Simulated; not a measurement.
Computed results, one entry a study.

```xyz
3
Lattice="3.755 0.000 0.000 -1.877 3.252 0.000 0.000 0.000 36.688" Properties=species:S:1:pos:R:3 subject="The 1T-ZrSe2 monolayer under a gate" method="plane-wave DFT, PBE-D3(BJ), built-in PAW (and 1 further level or step)" program="unnamed code" settings_of_one_run="cutoff 420 eV, 42×42×1 k-mesh, Fermi-Dirac occupations, smearing width 0.02585 eV, 1 layers, stack 1T-ZrSe2 monolayer, gates one, above, added electrons 0, PAW set soft 2, distance from the layer to a gate 5 Å" cost="13 runs, 13 min in all on 4 threads of Arm Neoverse V2, shared host (the runs of this entry)" notes="Spin-orbit coupling is left out." gap_with_uncharged_gates="0.380 eV" gate_voltage_at_6x1e13_holes_per_cm2="-4.83 V" fermi_level_shift_at_6x1e13_holes_per_cm2="-0.47 eV" gate_voltage_at_11x1e13_electrons_per_cm2="+8.00 V" fermi_level_shift_at_11x1e13_electrons_per_cm2="+0.34 eV" total_capacitance_near_9x1e13_electrons_per_cm2="2.32 µF/cm²" mean_quantum_capacitance_near_9x1e13_electrons_per_cm2="148 µF/cm²"
Se    1.877    1.084   16.750
Zr    0.000    0.000   18.344
Se    0.000    2.168   19.938
```

[Logs are printed without paths, hosts, clocks, repeated set-up lines and the standing remarks that a program may print on its own settings, such as how far it seeks lower states.]

[Hosts, paths, dates, database ids (printed as entryN), source tags and the programs' standing remarks are cut or masked in the printed files.]

[Maps of the electrostatic potential energy from the program leave out the sawtooth potential of an applied field or a dipole correction, so their vacuum need not be flat; planar profiles and work functions include it.]
